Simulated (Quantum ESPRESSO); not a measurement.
Records of electronic-structure calculations.

```
! title: Work function and surface energy of Nb(110) against thickness
! method: plane-wave DFT, PBE, GBRV ultrasoft pseudopotentials (and 1 further level or step)
! program: Quantum ESPRESSO 7.5
! settings of one run: cutoff 40 Ry, smearing, Marzari-Vanderbilt smearing, smearing width 0.02 Ry, SCF threshold 1.00e-7, metal on, maxstep 100, builder bcc110, a 3.3, (3, 4, 5, 6, 7, 8) layers, vacuum 7.5, k 12, k2 12, gbrv-pbe-1.5 potentials, 12×12×1 k-mesh, assume isolated esm, esm bc bc1
! cost: 2 runs, 31 min in all on 4 MPI ranks of Intel Xeon Platinum 8375C at 2.90GHz (Ice Lake), shared host (the runs of this entry)
! notes: The slabs are cut from the bulk at the tabulated lattice constant and not relaxed; the surface energy comes from a straight line through the energies of all but the thinnest slab.
! work function of the thickest slab, PBE, GBRV ultrasoft: 4.61 eV
! unrelaxed surface energy, PBE, GBRV ultrasoft: 2.12 J/m²
! work function of the thickest slab, RPBE, GBRV ultrasoft (made under PBE): 4.49 eV
! unrelaxed surface energy, RPBE, GBRV ultrasoft (made under PBE): 1.94 J/m²
CELL_PARAMETERS angstrom
2.33345 -1.65000 0.00000
2.33345 1.65000 0.00000
0.00000 0.00000 31.33417
ATOMIC_POSITIONS crystal
Nb 0.00000 0.00000 0.23936
Nb 0.50000 0.50000 0.31383
Nb 0.00000 0.00000 0.38830
Nb 0.50000 0.50000 0.46277
Nb 0.00000 0.00000 0.53723
Nb 0.50000 0.50000 0.61170
Nb 0.00000 0.00000 0.68617
Nb 0.50000 0.50000 0.76064
```

[Logs are printed without paths, hosts, clocks, repeated set-up lines and the standing remarks that a program may print on its own settings, such as how far it seeks lower states.]

[Hosts, paths, dates, database ids (printed as entryN), source tags and the programs' standing remarks are cut or masked in the printed files.]

[Maps of the electrostatic potential energy from the unnamed code leave out the sawtooth potential of an applied field or a dipole correction, so their vacuum need not be flat; planar profiles and work functions include it.]
